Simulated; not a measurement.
# The Ti2CO2 MXene bilayer (AA) between two gates, part 2 of 4

How do the bands of the Ti2CO2 MXene bilayer (AA) follow a displacement field between two gates?

Plane-wave DFT, PBE-D3(BJ), built-in PAW.

So far. Step 2 (Relaxing the slab): The lattice constant a goes from 3.100 to 3.012 Å.

## (3) Gated layer, displacement field 0, start network

The slab is cut off from its images along the normal. Two sheets of opposite charge stand for the gates, so the stack stays neutral in a displacement field; barriers ahead of the sheets keep electrons from leaking to them. The uncharged case sets the zero.

The cell differs from the one that the last finished run ended in (c 55.386 → 53.471 Å).

input.yaml

```yaml
crystal:
  lattice:
    - [3.0119593131, 0.0, 0.0]
    - [-1.5059796565, 2.6084332803, 0.0]
    - [0.0, 0.0, 53.4713346746]
  atoms:
    - { symbol: O, position: [0.3333333333, 0.6666666667, 0.3946039523] }
    - { symbol: Ti, position: [0.6666666667, 0.3333333333, 0.4116840455] }
    - { symbol: C, position: [0.0, 0.0, 0.4360041296] }
    - { symbol: Ti, position: [0.3333333333, 0.6666666667, 0.4603440767] }
    - { symbol: O, position: [0.6666666667, 0.3333333333, 0.4772277757] }
    - { symbol: O, position: [0.3333333333, 0.6666666667, 0.5227722243] }
    - { symbol: Ti, position: [0.6666666667, 0.3333333333, 0.5396559233] }
    - { symbol: C, position: [0.0, 0.0, 0.5639958704] }
    - { symbol: Ti, position: [0.3333333333, 0.6666666667, 0.5883159545] }
    - { symbol: O, position: [0.6666666667, 0.3333333333, 0.6053960477] }
  periodic: [true, true, false]
  symmetry: { detect: true }
kpoints:
  mp_grid: { grid: [30, 30, 1] }
  band_path:
    path: [[0, 0, 0], [0.5, 0, 0], [0.33333333, 0.33333333, 0], [0, 0, 0]]
    npoints: 16
hamiltonian:
  xc: pbe
  dispersion: d3bj
scf:
  occupations: { method: fermi_dirac, width: 0.02585 }
  convergence: { dr2_threshold: 1.0e-10 }
output:
  forces: true
  eigenvalues: true
  dos: { projected: true, e_range: [-3, 3], de: 0.01 }
  write_potential: true
  write_density: true
  volumetric_format: npy
  elf: true
external_charges:
  - { charge: 0, barrier: 10, axis: 3, height: 35.871, sigma: 0.25 }
  - { charge: 0, barrier: 10, axis: 3, height: 17.6, sigma: 0.25 }
```

The run is started by

```bash
$ dft run input.yaml --threads 4 --pin off --max-ram 12288MiB --backend cpu --events-out ev --progress --plain --runs-dir out
```

Numbers of over 12 decimals in the logs are rounded to 6 here.

The log of the run:

```text
[...]
Crystal: 10 atoms, lattice volume = 420.097 Å³
Basis set: ecut = 420 eV, 7931 PW (Γ), exchange–correlation on 48×48×720 points (8 copies of the dense FFT grid, shifted against one another)
Bands: 50, of which v1, the nominal top of the filled ones, is band 40 counted from 1 (39 counted from 0)
Symmetry: 6 space group operations
k-points: 91 of 900 (time reversal used)
[...]
SCF iter   1: F=—  HF=-12783.465375 eV  |F-HF|=—  |Δ(HF+E_count)|=         —  Δρ=3.55e-3  dr2=1.02e-1  ethr=1.77e-3  ⟨swp⟩=10.6  Hψ=27985  notcnv=0  defer=20
[...]
SCF iter  14: F=-12783.458450 eV  HF=-12783.458450 eV  |F-HF|=2.29e-10  |Δ(HF+E_count)|=  3.60e-10  Δρ=4.89e-8  dr2=8.39e-11  ethr=1.00e-12  ⟨swp⟩=11.0  Hψ=29817  notcnv=0
SCF 1 converged in 14 iterations: F = -12783.458450 eV  dr2 = 8.39e-11
[...]
NSCF: frozen V_eff on 49 k-points
[...]
SCF converged after 14 iterations
Free energy (F): -12783.458450 eV
[...]
Internal energy: -12783.458354 eV  (E = F + TS)
E sigma→0 (E₀):  -12783.458402 eV
Entropy (-TS):   -0.000097 eV (-0.010 meV/atom)
Fermi energy:    -5.755848 eV
[...]
--- Forces (eV/Å), atoms and charges each counted from 1 ---
  atom   1  O      0.00000000     0.00000000     0.00516206
  atom   2  Ti     0.00000000     0.00000000    -0.00107301
  atom   3  C     -0.00000000    -0.00000000     0.00256664
  atom   4  Ti    -0.00000000    -0.00000000    -0.00285117
  atom   5  O     -0.00000000    -0.00000000    -0.00481540
  atom   6  O      0.00000000     0.00000000     0.00482876
  atom   7  Ti     0.00000000     0.00000000     0.00283516
  atom   8  C     -0.00000000     0.00000000    -0.00256227
  atom   9  Ti    -0.00000000    -0.00000000     0.00106853
  atom  10  O     -0.00000000    -0.00000000    -0.00516066
  external charge   1     0.00000000     0.00000000     0.00068575
  external charge   2     0.00000000     0.00000000    -0.00068498
  max |Σ_I F_I| component, the external charges' with the atoms': 5.96e-7 eV/Å
--- Band table (eV; the first three rows and the last of 91) ---
  k-point 0: bands = [... 36 lower, -5.8509, -5.8509, -5.8319, -5.8319, -5.1835, -5.1835, -5.1732, -5.1732, ... 6 higher]
  k-point 1: bands = [... 36 lower, -6.0277, -6.0041, -5.9693, -5.9465, -5.0954, -5.0770, -5.0700, -5.0509, ... 6 higher]
  k-point 2: bands = [... 36 lower, -6.3908, -6.3676, -6.2009, -6.1765, -5.0048, -4.9722, -4.8449, -4.8199, ... 6 higher]
  k-point 90: bands = [... 36 lower, -8.7588, -8.7588, -8.6269, -8.6269, -4.6593, -4.6543, -4.2202, -4.2201, ... 6 higher]
```

Run time: 1.8 min. Hardware: 4 threads of Arm Neoverse V2, shared host; peak memory 1.7 GiB.

In the SCF lines HF is the Harris–Foulkes energy and dr2 the Hartree energy of the density residual, in eV; the loop may stop once dr2 is under the threshold and the program's other checks hold. Hψ counts applications of the Hamiltonian.

This step gave:

* gap along the path: 0.1912 eV
* smallest direct gap along the path: 0.6483 eV
* gap, the smaller of path and mesh: 0.1912 eV
* potential beyond the upper barrier and gate, less the barrier, from the Fermi level: 5.756 eV

Running mean over a fixed 2.5 Å (it still follows the layers) of the planar mean; beyond a gate it holds the 10 eV model barrier. Table of electron's electrostatic potential energy less the Fermi level by z:

z (Å), electron's electrostatic potential energy less the Fermi level (eV) and a bar from the least value:
```
        4       15.8 ##############################
        5       15.8 ##############################
        6       15.8 ##############################
        7       15.8 ##############################
        8       15.8 ##############################
        9       15.8 ##############################
       10       15.8 ##############################
       11       15.8 ##############################
       12       15.8 ##############################
       13       15.8 ##############################
       14       15.8 ##############################
       15       15.8 ##############################
       16       15.7 ##############################
       17       13.1 ###########################
       18        9.2 ######################
       19        5.8 ##################
       20        2.2 ##############
       21       -5.0 ######
       22       -9.6 
       23       -9.1 #
       24       -9.7 
       25       -8.4 ##
       26       -2.6 #########
       27       -0.4 ###########
       28       -6.0 #####
       29      -10.0 
       30       -9.0 #
       31       -9.9 
       32       -7.6 ###
       33       -1.2 ##########
       34        4.9 #################
       35        7.3 ####################
       36       11.3 #########################
       37       15.0 #############################
       38       15.8 ##############################
       39       15.8 ##############################
       40       15.8 ##############################
       41       15.8 ##############################
       42       15.8 ##############################
       43       15.8 ##############################
       44       15.8 ##############################
       45       15.8 ##############################
       46       15.8 ##############################
       47       15.8 ##############################
       48       15.8 ##############################
       49       15.8 ##############################
```

The density of states has structure finer than the step of the table below, so its rows give means over 0.1 eV, whole bins alone (the curve runs from -3 to 1.19 eV). Peaks (eV: height): -2.89: 6.99, -2.07: 10.5, -1.93: 10.2, -1.67: 8.00, -1.13: 4.06, -0.94: 3.65, 0.68: 10.6.

The density of states by energy, zero at the Fermi level of the run, which the smearing sets inside the gap; means over each step:

```
energy (eV)  density of states (states/eV a cell)
       -2.9                                  5.99
       -2.8                                  4.57
       -2.7                                  3.73
       -2.6                                  3.75
       -2.5                                  3.84
       -2.4                                  4.11
       -2.3                                  4.53
       -2.2                                  5.04
       -2.1                                  7.46
       -2.0                                  6.64
       -1.9                                  6.70
       -1.8                                  5.00
       -1.7                                  6.48
       -1.6                                  3.92
       -1.5                                  2.72
       -1.4                                  2.53
       -1.3                                  2.74
       -1.2                                  2.65
       -1.1                                  2.98
       -1.0                                  1.80
       -0.9                                  1.80
       -0.8                                 0.721
       -0.7                                 0.589
       -0.6                                 0.496
       -0.5                                 0.424
       -0.4                                 0.368
       -0.3                                 0.315
       -0.2                                 0.267
       -0.1                                0.0630
        0.0                                     0
        0.1                                 0.295
        0.2                                  1.23
        0.3                                  1.46
        0.4                                  3.14
        0.5                                  4.40
        0.6                                  7.49
        0.7                                  8.67
        0.8                                  5.87
        0.9                                  4.03
        1.0                                  3.56
        1.1                                  1.60
```

Projected DOS per atom over height of the atomic layer and energy from the Fermi level. Layers: O Ti C Ti O O Ti C Ti O from below.

Ten even steps from '_' (0.00 states/eV) to '@' (1.65 states/eV), each cell a mean:
```
__::__::____::__::__
__++__==____==__++__
..@@..@@....@@..@@..
..**__++....++__**..
__::__::____::__::__
____________________
____________________
____________________
____________________
____________________
____..________..____
..__::__....__::__..
....--........--....
....--........--....
....==........==....
..::##::....::##::..
::::@@::::::::@@::::
::::%%::::::::%%::::
....++::....::++....
....==........==....
....==........==....
--::++::----::++::--
```
Columns: height of the atomic layer (Å) from 21.1 to 32.4 (not evenly spaced); rows upwards: energy from the Fermi level (eV) from -2.98 to 1.17.

Electronic bands along the path, in eV, zero at the Fermi level of the run, which the smearing sets inside the gap:

```
  point  band 37  band 38  band 39  band 40  band 41  band 42  band 43  band 44
      Γ    -0.10    -0.10    -0.08    -0.08     0.57     0.57     0.58     0.58
halfway    -1.53    -1.52    -1.50    -1.45     0.45     0.58     1.40     1.41
      M    -2.03    -1.91    -1.62    -1.60     0.12     0.35     1.45     1.62
halfway    -2.58    -2.56    -2.33    -2.20     0.74     0.87     1.49     1.60
      K    -3.00    -3.00    -2.87    -2.87     1.10     1.10     1.54     1.54
halfway    -2.26    -2.21    -1.72    -1.60     0.69     0.74     1.57     1.58
      Γ    -0.10    -0.10    -0.08    -0.08     0.57     0.57     0.58     0.58
```

Electrostatic potential energy in the ca plane at fractional y = 0.333, with atoms of Ti and O within 0.2 Å of it. With pseudopotentials it is smooth inside the atoms' cores, unlike the true potential.

Ten even steps from '0' (-45 eV) to '9' (10 eV), each cell a mean:
```
99999999999988888887763224677666556787765323
99999999999988888877641002577775002777762000
99999999999988888877630001577774001677752000
99999999999988888877641002577765103787763000
99999999999988888887764235677666667787775323
99999999999988888887776666666544677788776666
99999999999988888887777677666544567788777667
99999999999988888887776666666655677788776656
```
Columns run along c (16.0 Å, from fractional 0.25 to 0.55 of the cell; values clipped at the 3rd and 97th percentile), rows up along a (3.0 Å). Atoms in or near the plane, at fractional coordinates: Ti at (0.41, 0.67), O at (0.48, 0.67), Ti at (0.54, 0.67).

Valence density in the ca plane at fractional y = 0.333, with atoms of Ti and O within 0.2 Å of it. It is the smooth field of the valence electrons, not physical close to the nuclei.

Ten steps, logarithmic in the rise over the least value, from '0' (0.0 e/Å³) to '9' (9.7 e/Å³), each cell a mean:
```
00000000000000000001234664332223554210123565
00000000000000000000147996322235787410125898
00000000000000000000158997321135898410026999
00000000000000000000147986322225786310125898
00000000000000000001234553332223443210123554
00000000000000000001333323333343321101233322
00000000000000000002343223344444211001234322
00000000000000000001333333333333322101233333
```
Columns run along c (16.0 Å, from fractional 0.25 to 0.55 of the cell), rows up along a (3.0 Å). Atoms in or near the plane, at fractional coordinates: Ti at (0.41, 0.67), O at (0.48, 0.67), Ti at (0.54, 0.67).

ELF in the ca plane at fractional y = 0.333, with atoms of Ti and O within 0.2 Å of it. It is the smooth field of the valence electrons, not physical close to the nuclei.

Ten even steps from '0' (0.00) to '9' (0.84), each cell a mean:
```
24532552126997201212452354213799852000000000
66562121269899600026556122127989973100000000
72162011278479710036226211138847974100000000
66662221269899500016665122126989973100000000
23423552125886201322332365212588741000000000
42137873211231004664113786321123210000000000
63258874221000015786325887322100000000000000
41136873111342003663113786311134310000000000
```
Columns run along c (16.0 Å, from fractional 0.40 to 0.70 of the cell), rows up along a (3.0 Å). Atoms in or near the plane, at fractional coordinates: Ti at (0.41, 0.67), O at (0.48, 0.67), Ti at (0.54, 0.67), O at (0.61, 0.67).

The gap, the smaller of path and mesh, is 0.191 eV.

## (4) Gated layer, displacement field 1.81 V/nm

Edit input.yaml of step 3 so:

```diff
@@ -32,3 +32,2 @@
   eigenvalues: true
-  dos: { projected: true, e_range: [-3, 3], de: 0.01 }
   write_potential: true
@@ -36,5 +35,6 @@
   volumetric_format: npy
-  elf: true
 external_charges:
   - { charge: 0, barrier: 10, axis: 3, height: 35.871, sigma: 0.25 }
+  - { charge: -0.007856, axis: 3, height: 37.371, sigma: 0.5 }
   - { charge: 0, barrier: 10, axis: 3, height: 17.6, sigma: 0.25 }
+  - { charge: 0.007856, axis: 3, height: 16.1, sigma: 0.5 }
```

The log of the run:

```text
[...]
Crystal: 10 atoms, lattice volume = 420.097 Å³
Basis set: ecut = 420 eV, 7931 PW (Γ), exchange–correlation on 48×48×720 points (8 copies of the dense FFT grid, shifted against one another)
Bands: 50, of which v1, the nominal top of the filled ones, is band 40 counted from 1 (39 counted from 0)
Symmetry: 6 space group operations
k-points: 91 of 900 (time reversal used)
[...]
SCF iter   1: F=—  HF=-12797.724377 eV  |F-HF|=—  |Δ(HF+E_count)|=         —  Δρ=1.10e-1  dr2=6.10e1  ethr=3.10e-3  ⟨swp⟩=11.1  Hψ=29639  notcnv=0
[...]
SCF iter  22: F=-12783.451655 eV  HF=-12783.451655 eV  |F-HF|=5.82e-11  |Δ(HF+E_count)|=  1.71e-10  Δρ=4.79e-8  dr2=6.87e-12  ethr=1.00e-12  ⟨swp⟩=10.5  Hψ=32901  notcnv=0
SCF 1 converged in 22 iterations: F = -12783.451655 eV  dr2 = 6.87e-12
[...]
SCF converged after 22 iterations
Free energy (F): -12783.451655 eV
[...]
Internal energy: -12783.451292 eV  (E = F + TS)
E sigma→0 (E₀):  -12783.451473 eV
Entropy (-TS):   -0.000362 eV (-0.036 meV/atom)
Fermi energy:    -5.743404 eV
[...]
--- Forces (eV/Å), atoms and charges each counted from 1 ---
  atom   1  O      0.00000000     0.00000000    -0.05592118
  atom   2  Ti     0.00000000     0.00000000     0.08085411
  atom   3  C     -0.00000000    -0.00000000    -0.03512039
  atom   4  Ti    -0.00000000    -0.00000000     0.05608702
  atom   5  O     -0.00000000    -0.00000000    -0.04678328
  atom   6  O      0.00000000     0.00000000    -0.03951842
  atom   7  Ti     0.00000000     0.00000000     0.05977957
  atom   8  C     -0.00000000    -0.00000000    -0.03982440
  atom   9  Ti    -0.00000000    -0.00000000     0.08457874
  atom  10  O     -0.00000000    -0.00000000    -0.06395663
  external charge   1     0.00000000     0.00000000     0.00060447
  external charge   2     0.00000000     0.00000000    -0.00071122
  external charge   3     0.00000000     0.00000000    -0.00077922
  external charge   4     0.00000000     0.00000000     0.00071024
  max |Σ_I F_I| component, the external charges' with the atoms': 5.82e-7 eV/Å
--- Band table (eV; the first three rows and the last of 91) ---
  k-point 0: bands = [... 36 lower, -5.9390, -5.9390, -5.7474, -5.7474, -5.2749, -5.2749, -5.0843, -5.0843, ... 6 higher]
  k-point 1: bands = [... 36 lower, -6.1136, -6.0556, -5.9215, -5.8636, -5.1832, -5.1575, -4.9918, -4.9660, ... 6 higher]
  k-point 2: bands = [... 36 lower, -6.4751, -6.2864, -6.2854, -6.0943, -5.0866, -4.9300, -4.8931, -4.7378, ... 6 higher]
  k-point 90: bands = [... 36 lower, -8.8294, -8.7875, -8.5888, -8.5687, -4.7535, -4.5626, -4.3257, -4.3036, ... 6 higher]
```

Elapsed: 2.3 min, on 4 threads; peak memory 1.7 GiB.

This step gave:

| Property | Result |
| --- | --- |
| energy at zero smearing | -12783.4515 eV |
| gap along the path | 0.07104 eV |
| smallest direct gap along the path | 0.4724 eV |
| gap, the smaller of path and mesh | 0.07104 eV |
| potential beyond the upper barrier and gate, less the barrier, from the Fermi level | 6.652 eV |

Electronic bands along the path, in eV, zero at the Fermi level of the run, which the smearing sets inside the gap:

```
  point  band 37  band 38  band 39  band 40  band 41  band 42  band 43  band 44
      Γ    -0.20    -0.20     0.00     0.00     0.47     0.47     0.66     0.66
halfway    -1.62    -1.61    -1.43    -1.40     0.38     0.62     1.29     1.49
      M    -2.10    -1.87    -1.72    -1.53     0.07     0.37     1.40     1.65
halfway    -2.68    -2.50    -2.39    -2.16     0.68     0.90     1.43     1.63
      K    -3.09    -3.04    -2.85    -2.83     0.99     1.18     1.42     1.44
halfway    -2.34    -2.15    -1.78    -1.56     0.60     0.80     1.47     1.64
      Γ    -0.20    -0.20     0.00     0.00     0.47     0.47     0.66     0.66
```

Force by atom:

```
atom  x (eV/Å)  y (eV/Å)  z (eV/Å)    size
  O1    0.0000    0.0000   -0.0559  0.0559
 Ti2    0.0000    0.0000    0.0809  0.0809
  C3    0.0000    0.0000   -0.0351  0.0351
 Ti4    0.0000    0.0000    0.0561  0.0561
  O5    0.0000    0.0000   -0.0468  0.0468
  O6    0.0000    0.0000   -0.0395  0.0395
 Ti7    0.0000    0.0000    0.0598  0.0598
  C8    0.0000    0.0000   -0.0398  0.0398
 Ti9    0.0000    0.0000    0.0846  0.0846
 O10    0.0000    0.0000   -0.0640  0.0640
```

The gap, the smaller of path and mesh, is 0.071 eV.

## (5) Gated layer, displacement field -1.81 V/nm

Edit input.yaml of step 4 so:

```diff
@@ -37,4 +37,4 @@
   - { charge: 0, barrier: 10, axis: 3, height: 35.871, sigma: 0.25 }
-  - { charge: -0.007856, axis: 3, height: 37.371, sigma: 0.5 }
+  - { charge: 0.007856, axis: 3, height: 37.371, sigma: 0.5 }
   - { charge: 0, barrier: 10, axis: 3, height: 17.6, sigma: 0.25 }
-  - { charge: 0.007856, axis: 3, height: 16.1, sigma: 0.5 }
+  - { charge: -0.007856, axis: 3, height: 16.1, sigma: 0.5 }
```

The log of the run:

```text
[...]
Crystal: 10 atoms, lattice volume = 420.097 Å³
Basis set: ecut = 420 eV, 7931 PW (Γ), exchange–correlation on 48×48×720 points (8 copies of the dense FFT grid, shifted against one another)
Bands: 50, of which v1, the nominal top of the filled ones, is band 40 counted from 1 (39 counted from 0)
Symmetry: 6 space group operations
k-points: 91 of 900 (time reversal used)
[...]
--- Band table (eV; the first three rows and the last of 91) ---
  k-point 0: bands = [... 36 lower, -5.9390, -5.9390, -5.7474, -5.7474, -5.2750, -5.2750, -5.0843, -5.0843, ... 6 higher]
  k-point 1: bands = [... 36 lower, -6.1137, -6.0557, -5.9216, -5.8637, -5.1833, -5.1576, -4.9919, -4.9661, ... 6 higher]
  k-point 2: bands = [... 36 lower, -6.4752, -6.2865, -6.2854, -6.0944, -5.0867, -4.9300, -4.8932, -4.7378, ... 6 higher]
  k-point 90: bands = [... 36 lower, -8.8295, -8.7876, -8.5888, -8.5688, -4.7535, -4.5627, -4.3258, -4.3036, ... 6 higher]
[key lines of the parts left out:]
SCF converged after 21 iterations
Free energy (F): -12783.451655 eV
Fermi energy:    -5.743465 eV
```

Run time: 2.1 min. Hardware: 4 threads; peak memory 1.7 GiB; 8.4 min of CPU time.

Electronic bands along the path, in eV, zero at the Fermi level of the run, which the smearing sets inside the gap:

(Unchanged from step 4.)

The gap, the smaller of path and mesh, is 0.071 eV.

(Continued in part 3 of 4.)

[Logs are printed without paths, hosts, clocks, repeated set-up lines and the standing remarks that a program may print on its own settings, such as how far it seeks lower states.]

[Hosts, paths, dates, database ids (printed as entryN), source tags and the programs' standing remarks are cut or masked in the printed files.]

[Maps of the electrostatic potential energy from the program leave out the sawtooth potential of an applied field or a dipole correction, so their vacuum need not be flat; planar profiles and work functions include it.]

[The density of states shown here was stored with 400 of the rows of the run's finer table, so its peaks can read low, often by over a quarter, or be missed, and its means over a window can be off by a tenth or more.]
